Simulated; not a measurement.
# Sn wire along [110], 36 atoms a period, H-terminated: bands by functional and under strain, part 2 of 2

What gap, if any, does the Sn wire along [110], 36 atoms a period, H-terminated have, and how does it change with the functional and under strain?

DFT PBE, plane waves, PAW; relaxation of a wire's period; PAW set soft_1 (the session's first sound run).

So far, band gap on the path through both edges (eV): step 3 (the perfect wire) 0.380.

## (4) Another level of theory, cutoff 500 eV, k-mesh 1×1×13

This step: DFT r2SCAN, plane waves, PAW; bands of a perfect wire at the PBE geometry; PAW set soft_1.

The atoms stay at the PBE geometry and the functional changes. r2SCAN also reads the kinetic-energy density; it often gives larger moments and wider gaps than PBE, at a higher cost. Against the first PBE run of this kind, the cutoff is 500 eV against 420 and the mesh along the wire has 13 points against 17.

input.yaml reads:

```yaml
crystal:
  lattice:
    - [27.108, 0.0, 0.0]
    - [0.0, 26.116, 0.0]
    - [0.0, 0.0, 4.7299423904]
  atoms:
    - { symbol: Sn, position: [0.164929712, 0.544811067, 0.0] }
    - { symbol: H, position: [0.189403904, 0.687638877, 0.0] }
    - { symbol: Sn, position: [0.226261024, 0.632906552, 0.0] }
    - { symbol: Sn, position: [0.226478608, 0.456847052, 0.0] }
    - { symbol: Sn, position: [0.408147905, 0.545024255, 0.0] }
    - { symbol: Sn, position: [0.408507437, 0.724394779, 0.0] }
    - { symbol: H, position: [0.433224319, 0.867171275, 0.0] }
    - { symbol: Sn, position: [0.469517282, 0.634802772, 0.0] }
    - { symbol: Sn, position: [0.469518235, 0.455217808, 0.0] }
    - { symbol: Sn, position: [0.470493016, 0.812736792, 0.0] }
    - { symbol: Sn, position: [0.652778852, 0.544935924, 0.0] }
    - { symbol: Sn, position: [0.651368039, 0.722549546, 0.0] }
    - { symbol: H, position: [0.688640707, 0.777068772, 0.0] }
    - { symbol: Sn, position: [0.713911006, 0.634462375, 0.0] }
    - { symbol: Sn, position: [0.713598849, 0.45509204, 0.0] }
    - { symbol: H, position: [0.249819052, 0.275314718, 0.206489535] }
    - { symbol: H, position: [0.873135712, 0.544785472, 0.20579737] }
    - { symbol: H, position: [0.126872623, 0.544785472, 0.29420263] }
    - { symbol: H, position: [0.750189283, 0.275314718, 0.293510465] }
    - { symbol: Sn, position: [0.287979865, 0.275300559, 0.5] }
    - { symbol: Sn, position: [0.286097329, 0.634462375, 0.5] }
    - { symbol: Sn, position: [0.286409486, 0.45509204, 0.5] }
    - { symbol: H, position: [0.311301691, 0.132486154, 0.5] }
    - { symbol: H, position: [0.311367628, 0.777068772, 0.5] }
    - { symbol: Sn, position: [0.348533221, 0.186890677, 0.5] }
    - { symbol: Sn, position: [0.347524301, 0.365356791, 0.5] }
    - { symbol: Sn, position: [0.347229483, 0.544935924, 0.5] }
    - { symbol: Sn, position: [0.348640296, 0.722549546, 0.5] }
    - { symbol: Sn, position: [0.53038579, 0.275719758, 0.5] }
    - { symbol: Sn, position: [0.530491053, 0.634802772, 0.5] }
    - { symbol: Sn, position: [0.5304901, 0.455217808, 0.5] }
    - { symbol: Sn, position: [0.529515319, 0.812736792, 0.5] }
    - { symbol: H, position: [0.555665106, 0.133008023, 0.5] }
    - { symbol: H, position: [0.566784016, 0.867171275, 0.5] }
    - { symbol: Sn, position: [0.592724314, 0.187481478, 0.5] }
    - { symbol: Sn, position: [0.591664362, 0.365448647, 0.5] }
    - { symbol: Sn, position: [0.59186043, 0.545024255, 0.5] }
    - { symbol: Sn, position: [0.591500898, 0.724394779, 0.5] }
    - { symbol: Sn, position: [0.773747311, 0.632906552, 0.5] }
    - { symbol: Sn, position: [0.773529727, 0.456847052, 0.5] }
    - { symbol: H, position: [0.810604431, 0.687638877, 0.5] }
    - { symbol: H, position: [0.810384732, 0.402100606, 0.5] }
    - { symbol: Sn, position: [0.835078623, 0.544811067, 0.5] }
    - { symbol: H, position: [0.126872623, 0.544785472, 0.70579737] }
    - { symbol: H, position: [0.750189283, 0.275314718, 0.706489535] }
    - { symbol: H, position: [0.249819052, 0.275314718, 0.793510465] }
    - { symbol: H, position: [0.873135712, 0.544785472, 0.79420263] }
    - { symbol: H, position: [0.189623603, 0.402100606, 0.0] }
    - { symbol: Sn, position: [0.407284021, 0.187481478, 0.0] }
    - { symbol: Sn, position: [0.408343973, 0.365448647, 0.0] }
    - { symbol: H, position: [0.444343229, 0.133008023, 0.0] }
    - { symbol: Sn, position: [0.469622545, 0.275719758, 0.0] }
    - { symbol: Sn, position: [0.651475114, 0.186890677, 0.0] }
    - { symbol: Sn, position: [0.652484034, 0.365356791, 0.0] }
    - { symbol: H, position: [0.688706644, 0.132486154, 0.0] }
    - { symbol: Sn, position: [0.71202847, 0.275300559, 0.0] }
kpoints:
  mp_grid: { grid: [1, 1, 13] }
  band_path: { path: ["Γ", Z], npoints: 90 }
scf:
  occupations: { method: fermi_dirac, width: 0.05 }
hamiltonian:
  xc: r2scan
  pseudopotentials: { kind: paw, paw: { folder: soft_1 } }
```

Command:

```bash
$ dft run input.yaml --threads 16 --pin off --max-ram 61440MiB --backend cuda --events-out ev --progress --plain --runs-dir out --max-vram 78GiB
```

Numbers of over 12 decimals in the logs are rounded to 6 here.

Log:

```text
[...]
Crystal: 56 atoms, lattice volume = 3348.575 Å³
Basis set: ecut = 500 eV, 85133 PW (Γ), exchange–correlation on 800×768×144 points (64 copies of the dense FFT grid, shifted against one another)
Bands: 318, of which v1, the nominal top of the filled ones, is band 262 counted from 1 (261 counted from 0)
Symmetry: 4 space group operations
[...]
k-points: 7 of 13
[...]
SCF iter   1: F=—  HF=-217705.559106 eV  |F-HF|=—  |Δ(HF+E_count)|=         —  Δρ=2.44e-2  dr2=2.10e1  dr2_τ=1.68e-1  ethr=3.10e-3  ⟨swp⟩=6.4  Hψ=8655  notcnv=0  defer=103
[...]
SCF iter   6: F=—  HF=-217702.736076 eV  |F-HF|=—  |Δ(HF+E_count)|=   2.10e-2  Δρ=3.37e-4  dr2=1.65e-2  dr2_τ=9.21e-5  ethr=7.86e-6  ⟨swp⟩=2.1  Hψ=2524  notcnv=0  defer=288
[...]
SCF iter  12: F=—  HF=-217702.744392 eV  |F-HF|=—  |Δ(HF+E_count)|=   6.12e-6  Δρ=2.95e-6  dr2=5.62e-7  dr2_τ=6.37e-9  ethr=8.45e-10  ⟨swp⟩=2.0  Hψ=2478  notcnv=0  defer=288
[...]
SCF iter  14: F=-217702.744394 eV  HF=-217702.744394 eV  |F-HF|=3.09e-8  |Δ(HF+E_count)|=   3.09e-7  Δρ=4.30e-7  dr2=1.75e-8  dr2_τ=1.14e-10  ethr=1.91e-11  ⟨swp⟩=16.6  Hψ=9230  notcnv=0
SCF 1 converged in 14 iterations: F = -217702.744394 eV  dr2 = 1.75e-8
[...]
the band table was solved once the SCF had ended and its energy, with any forces and stress, was formed, with the checks that follow a solve (8973 applications of the Hamiltonian). They found nothing against the state; the energy, forces and stress were not computed again (output.eigenvalues in the input reference)
[...]
SCF converged after 14 iterations
[...]
```

Wall time 45 s (1 × NVIDIA GB200 with 16 threads of Arm Neoverse V2, shared host); peak memory 6 GiB; 2.9 min of CPU time.

This step gave:

```yaml
energy_at_zero_smearing: -217702.7443 eV
band_gap_on_the_path_through_both_edges: 0.6479 eV
```

Electronic bands along the path, in eV, zero at the Fermi level; v1 is the highest filled band, c1 the lowest empty one:

| point | v4 | v3 | v2 | v1 | c1 | c2 | c3 | c4 |
| --- | --- | --- | --- | --- | --- | --- | --- | --- |
| Γ | -0.85 | -0.77 | -0.53 | -0.32 | 0.32 | 0.53 | 0.54 | 0.70 |
| halfway | -1.17 | -1.10 | -1.06 | -0.96 | 1.17 | 1.22 | 1.63 | 1.66 |
| Z | -1.53 | -1.53 | -1.47 | -1.47 | 0.93 | 0.93 | 1.46 | 1.46 |

The gap is 0.648 eV, against 0.380 eV under PBE at the relaxed period.

## (5) At a strained period, period over the relaxed period 1.03, k-mesh 1×1×13

This step: DFT PBE, plane waves, PAW; relaxation at a fixed period; PAW set soft_1.

The period is set to 1.03 times the relaxed one and the atoms relax within it: strain changes bond lengths and angles, which shifts the bands against each other. Against the first PBE run of this kind, the mesh along the wire has 13 points against 17.

The cell differs from the one that the last finished run ended in (c 4.730 → 4.872 Å).

Changes to input.yaml since step 4:

```diff
@@ -4,3 +4,3 @@
     - [0.0, 26.116, 0.0]
-    - [0.0, 0.0, 4.7299423904]
+    - [0.0, 0.0, 4.8718406621]
   atoms:
@@ -68,3 +68,8 @@
 hamiltonian:
-  xc: r2scan
+  xc: pbe
   pseudopotentials: { kind: paw, paw: { folder: soft_1 } }
+relax:
+  max_steps: 40
+  f_tol: 0.02
+output:
+  stress: true
```

Log:

```text
Warning: output.stress: scf.convergence.dr2_threshold = 1e-7 eV (the SCF's general default) is looser than the 5.6e-9 eV advised for a printed stress (1e-10 eV for each atom of the cell: 56). What an SCF threshold leaves in a stress goes as its square root, and in the free energy as the threshold itself, and one threshold admits the most on a small cell: [figures from the program's tests cut] Every solve of this run answers to scf.convergence.dr2_threshold,  [...]
[...]
Crystal: 56 atoms, lattice volume = 3449.032 Å³
Basis set: ecut = 420 eV, 67373 PW (Γ), exchange–correlation on 384×360×72 points (8 copies of the dense FFT grid, shifted against one another)
Bands: 318, of which v1, the nominal top of the filled ones, is band 262 counted from 1 (261 counted from 0)
Symmetry: 4 space group operations
[...]
k-points: 7 of 13
[...]
SCF iter   1: F=—  HF=-217188.458292 eV  |F-HF|=—  |Δ(HF+E_count)|=         —  Δρ=2.48e-2  dr2=2.34e1  ethr=3.10e-3  ⟨swp⟩=6.4  Hψ=9425  notcnv=0  defer=119
[...]
SCF iter   3: F=—  HF=-217182.941841 eV  |F-HF|=—  |Δ(HF+E_count)|=    5.03e0  Δρ=4.56e-3  dr2=4.10e0  ethr=3.10e-3  ⟨swp⟩=3.0  Hψ=3217  notcnv=0  defer=276
[...]
SCF iter  11: F=-217182.517630 eV  HF=-217182.517630 eV  |F-HF|=8.31e-7  |Δ(HF+E_count)|=   8.47e-6  Δρ=7.14e-6  dr2=5.35e-6  ethr=1.91e-9  ⟨swp⟩=4.0  Hψ=6486  notcnv=0
SCF 1 converged in 11 iterations: F = -217182.517630 eV  dr2 = 5.35e-6
[...]
relax step   1: F+E_penalty+E_count = -217182.51763050 eV  Δ(F+E_penalty+E_count) = +0.000e0 eV  max|allowed force component| = 3.692e-1 eV/Å  Δτ_max = 0.0000 Å  (11 SCF iters, dr2 threshold 1.00e-5 eV, accepted)
[...]
SCF 2 converged in 9 iterations: F = -217182.201148 eV  dr2 = 3.78e-6
[...]
relax step   2: F+E_penalty+E_count = -217182.20114823 eV  Δ(F+E_penalty+E_count) = +3.165e-1 eV  max|allowed force component| = 1.136e0 eV/Å  Δτ_max = 0.1943 Å  (9 SCF iters, dr2 threshold 8.52e-6 eV, rejected (line search))
[...]
SCF 3 converged in 12 iterations: F = -217182.653485 eV  dr2 = 4.22e-8
[...]
relax step   3: F+E_penalty+E_count = -217182.65348517 eV  Δ(F+E_penalty+E_count) = -1.359e-1 eV  max|allowed force component| = 5.191e-2 eV/Å  Δτ_max = 0.0946 Å  (12 SCF iters, accepted)
[...]
relax step   4: F+E_penalty+E_count = -217182.65679631 eV  Δ(F+E_penalty+E_count) = -3.311e-3 eV  max|allowed force component| = 2.134e-2 eV/Å  Δτ_max = 0.0313 Å  (11 SCF iters, accepted)
[...]
SCF 5 converged in 9 iterations: F = -217182.657748 eV  dr2 = 4.29e-8
relax step   5: F+E_penalty+E_count = -217182.65774785 eV  Δ(F+E_penalty+E_count) = -9.515e-4 eV  max|allowed force component| = 3.861e-3 eV/Å  Δτ_max = 0.0135 Å  (9 SCF iters, accepted)
[...]
SCF converged after 9 iterations
[...]
--- Relaxed structure (5 steps of the walk, 4 accepted, 0 SCFs on fresh bases) ---
  F+E_penalty+E_count = -217182.65774785 eV   max|allowed force component| = 3.861e-3 eV/Å
  atoms:
    - { symbol: Sn, position: [0.169179, 0.544675, 0] }
    - { symbol: H, position: [0.193365, 0.687288, 0] }
    - { symbol: Sn, position: [0.230609, 0.632794, 0] }
    - { symbol: Sn, position: [0.230886, 0.456739, 0] }
    - { symbol: Sn, position: [0.408830, 0.545009, 0] }
    - { symbol: Sn, position: [0.409224, 0.724201, 0] }
    - { symbol: H, position: [0.434022, 0.866870, 0] }
    - { symbol: Sn, position: [0.470516, 0.634676, 0] }
    - { symbol: Sn, position: [0.470547, 0.455343, 0] }
    - { symbol: Sn, position: [0.471476, 0.812513, 0] }
    - { symbol: Sn, position: [0.650109, 0.544846, 0] }
    - { symbol: Sn, position: [0.648649, 0.722265, 0] }
    - { symbol: H, position: [0.685958, 0.776815, 0] }
    - { symbol: Sn, position: [0.711547, 0.634297, 0] }
    - { symbol: Sn, position: [0.711173, 0.455036, 0] }
    - { symbol: H, position: [0.252644, 0.275730, 0.214459] }
    - { symbol: H, position: [0.868793, 0.544588, 0.213803] }
    - { symbol: H, position: [0.131215, 0.544588, 0.286197] }
    - { symbol: H, position: [0.747365, 0.275730, 0.285541] }
    - { symbol: Sn, position: [0.290718, 0.275514, 0.5] }
    - { symbol: Sn, position: [0.288461, 0.634297, 0.5] }
    - { symbol: Sn, position: [0.288835, 0.455036, 0.5] }
    - { symbol: H, position: [0.313601, 0.132846, 0.5] }
    - { symbol: H, position: [0.314050, 0.776815, 0.5] }
    - { symbol: Sn, position: [0.351268, 0.186977, 0.5] }
    - { symbol: Sn, position: [0.350385, 0.365538, 0.5] }
    - { symbol: Sn, position: [0.349899, 0.544846, 0.5] }
    - { symbol: Sn, position: [0.351359, 0.722265, 0.5] }
    - { symbol: Sn, position: [0.529364, 0.275936, 0.5] }
    - { symbol: Sn, position: [0.529492, 0.634676, 0.5] }
    - { symbol: Sn, position: [0.529461, 0.455343, 0.5] }
    - { symbol: Sn, position: [0.528532, 0.812513, 0.5] }
    - { symbol: H, position: [0.554631, 0.133294, 0.5] }
    - { symbol: H, position: [0.565986, 0.866870, 0.5] }
    - { symbol: Sn, position: [0.591914, 0.187673, 0.5] }
    - { symbol: Sn, position: [0.590844, 0.365623, 0.5] }
    - { symbol: Sn, position: [0.591178, 0.545009, 0.5] }
    - { symbol: Sn, position: [0.590784, 0.724201, 0.5] }
    - { symbol: Sn, position: [0.769400, 0.632794, 0.5] }
    - { symbol: Sn, position: [0.769123, 0.456739, 0.5] }
    - { symbol: H, position: [0.806643, 0.687288, 0.5] }
    - { symbol: H, position: [0.806384, 0.402252, 0.5] }
    - { symbol: Sn, position: [0.830829, 0.544675, 0.5] }
    - { symbol: H, position: [0.131215, 0.544588, 0.713803] }
    - { symbol: H, position: [0.747365, 0.275730, 0.714459] }
    - { symbol: H, position: [0.252644, 0.275730, 0.785541] }
    - { symbol: H, position: [0.868793, 0.544588, 0.786197] }
    - { symbol: H, position: [0.193625, 0.402252, 0] }
    - { symbol: Sn, position: [0.408094, 0.187673, 0] }
    - { symbol: Sn, position: [0.409164, 0.365623, 0] }
    - { symbol: H, position: [0.445378, 0.133294, 0] }
    - { symbol: Sn, position: [0.470645, 0.275936, 0] }
    - { symbol: Sn, position: [0.648740, 0.186977, 0] }
    - { symbol: Sn, position: [0.649624, 0.365538, 0] }
    - { symbol: H, position: [0.686408, 0.132846, 0] }
    - { symbol: Sn, position: [0.709290, 0.275514, 0] }
```

Wall time 37 s (1 × NVIDIA GB200 with 16 threads); peak memory 2.4 GiB.

Step by step:

| step | energy less that of the first step (eV) | largest force component (eV/Å) |
| --- | --- | --- |
| 1 | 0.0000 | 0.3692 |
| 2 | 0.3165 | 1.1363 |
| 3 | -0.1359 | 0.0519 |
| 4 | -0.1392 | 0.0213 |
| 5 | -0.1401 | 0.0039 |

Relaxation step 2 was tried and not accepted.

The run keeps the 4 symmetry operations that it works with, so distortions that break them were not tested.

The atoms that moved most (Å):

| atom | dx | dy | dz | length |
| --- | --- | --- | --- | --- |
| H18 | 0.118 | -0.005 | -0.039 | 0.124 |
| H44 | 0.118 | -0.005 | 0.039 | 0.124 |
| H17 | -0.118 | -0.005 | 0.039 | 0.124 |
| H47 | -0.118 | -0.005 | -0.039 | 0.124 |
| Sn4 | 0.119 | -0.003 | 0.000 | 0.120 |
| Sn40 | -0.119 | -0.003 | 0.000 | 0.120 |
| Sn3 | 0.118 | -0.003 | 0.000 | 0.118 |
| Sn39 | -0.118 | -0.003 | 0.000 | 0.118 |

This step gave:

```
energy at zero smearing                 : -217182.6569 eV
band gap on the path through both edges : 0.4071 eV
```

The electronic bands at the labelled points (eV, zero at the Fermi level; v1 is the highest filled band, c1 the lowest empty one):

| point | v4 | v3 | v2 | v1 | c1 | c2 | c3 | c4 |
| --- | --- | --- | --- | --- | --- | --- | --- | --- |
| Γ | -0.55 | -0.49 | -0.40 | -0.21 | 0.20 | 0.39 | 0.40 | 0.55 |
| halfway | -0.81 | -0.72 | -0.68 | -0.64 | 1.24 | 1.27 | 1.75 | 1.77 |
| Z | -1.13 | -1.13 | -1.09 | -1.09 | 1.05 | 1.05 | 1.59 | 1.59 |

The gap is 0.407 eV, against 0.380 eV under PBE at the relaxed period.

## (6) Strain along the wire, period over the relaxed period 1.06, k-mesh 1×1×12

The period is set to 1.06 times the relaxed one and the atoms relax within it: strain changes bond lengths and angles, which shifts the bands against each other. Against the first PBE run of this kind, the mesh along the wire has 12 points against 17.

The cell differs from the one that the last finished run ended in (c 4.872 → 5.014 Å).

Changes to input.yaml since step 5:

```diff
@@ -4,3 +4,3 @@
     - [0.0, 26.116, 0.0]
-    - [0.0, 0.0, 4.8718406621]
+    - [0.0, 0.0, 5.0137389338]
   atoms:
@@ -63,3 +63,3 @@
 kpoints:
-  mp_grid: { grid: [1, 1, 13] }
+  mp_grid: { grid: [1, 1, 12] }
   band_path: { path: ["Γ", Z], npoints: 90 }
```

Log:

```text
[...]
Crystal: 56 atoms, lattice volume = 3549.489 Å³
Basis set: ecut = 420 eV, 69465 PW (Γ), exchange–correlation on 384×360×72 points (8 copies of the dense FFT grid, shifted against one another)
Bands: 318, of which v1, the nominal top of the filled ones, is band 262 counted from 1 (261 counted from 0)
Symmetry: 4 space group operations
[...]
k-points: 7 of 12
[...]
- { symbol: H, position: [0.864607, 0.544434, 0.778360] }
    - { symbol: H, position: [0.197969, 0.402147, -2.5789542073011104e-18] }
[...]
- { symbol: H, position: [0.446231, 0.133307, -6.407904403616525e-19] }
    - { symbol: Sn, position: [0.471616, 0.275998, -6.723600064554275e-19] }
    - { symbol: Sn, position: [0.646120, 0.186877, 1.533236291270454e-18] }
    - { symbol: Sn, position: [0.646835, 0.365610, 1.6212776849644697e-18] }
    - { symbol: H, position: [0.684116, 0.132924, 1.3037872289360405e-18] }
    - { symbol: Sn, position: [0.706637, 0.275560, 1.5440559412746305e-18] }
[key lines of the parts left out:]
SCF converged after 11 iterations
```

The job ended after 35 s (1 × NVIDIA GB200 with 16 threads; peak memory 2.4 GiB; 3.7 min of CPU time).

Relaxation path:

| step | energy less that of the first step (eV) | largest force component (eV/Å) |
| --- | --- | --- |
| 1 | 0.0000 | 0.6727 |
| 2 | 0.1520 | 1.2434 |
| 3 | -0.4162 | 0.1246 |
| 4 | -0.4776 | 0.0374 |
| 5 | -0.4822 | 0.0571 |
| 6 | -0.4910 | 0.0081 |

Relaxation step 2 was tried and not accepted.

Forces are held to the 4 operations that the run works with; a distortion that breaks them can't arise in this run.

The atoms that moved most (Å):

| atom | dx | dy | dz | length |
| --- | --- | --- | --- | --- |
| H47 | -0.231 | -0.009 | -0.079 | 0.245 |
| H17 | -0.231 | -0.009 | 0.079 | 0.245 |
| H44 | 0.231 | -0.009 | 0.079 | 0.245 |
| H18 | 0.231 | -0.009 | -0.079 | 0.245 |
| Sn4 | 0.239 | -0.005 | 0.000 | 0.239 |
| Sn40 | -0.239 | -0.005 | 0.000 | 0.239 |
| Sn3 | 0.235 | -0.004 | 0.000 | 0.235 |
| Sn39 | -0.235 | -0.004 | 0.000 | 0.235 |

This step gave:

| Quantity | Value |
| --- | --- |
| energy at zero smearing | -217182.0551 eV |
| band gap on the path through both edges | 0.3446 eV |

The electronic bands at the labelled points (eV, zero at the Fermi level; v1 is the highest filled band, c1 the lowest empty one):

| point | v4 | v3 | v2 | v1 | c1 | c2 | c3 | c4 |
| --- | --- | --- | --- | --- | --- | --- | --- | --- |
| Γ | -0.43 | -0.43 | -0.35 | -0.24 | 0.15 | 0.29 | 0.30 | 0.46 |
| halfway | -0.67 | -0.56 | -0.53 | -0.52 | 1.35 | 1.37 | 1.81 | 1.81 |
| Z | -1.00 | -1.00 | -0.91 | -0.91 | 1.20 | 1.20 | 1.74 | 1.74 |

The gap is 0.345 eV, against 0.380 eV under PBE at the relaxed period.

## (7) Results

| Item | Value |
| --- | --- |
| cell length, PBE | 4.730 Å |
| gap, PBE | 0.380 eV |
| gap, r2SCAN | 0.648 eV |
| gap, period scaled by 1.03 | 0.407 eV |
| gap, period scaled by 1.06 | 0.345 eV |

What this shows: Under PBE the cell's length is 4.73 Å, and a gap of 0.38 eV makes it a semiconductor. At the relaxed period the wire is gapped under every functional, from 0.38 eV (PBE) to 0.65 eV (r2SCAN). Weak screening in one dimension makes quasiparticle gaps larger than the semilocal gaps, as a rule. Where the gap is under about 0.35 eV, the smearing of 0.05 eV partly fills the band edges in the SCF.

[Logs are printed without paths, hosts, clocks, repeated set-up lines and the standing remarks that a program may print on its own settings, such as how far it seeks lower states.]

[Hosts, paths, dates, database ids (printed as entryN), source tags and the programs' standing remarks are cut or masked in the printed files.]
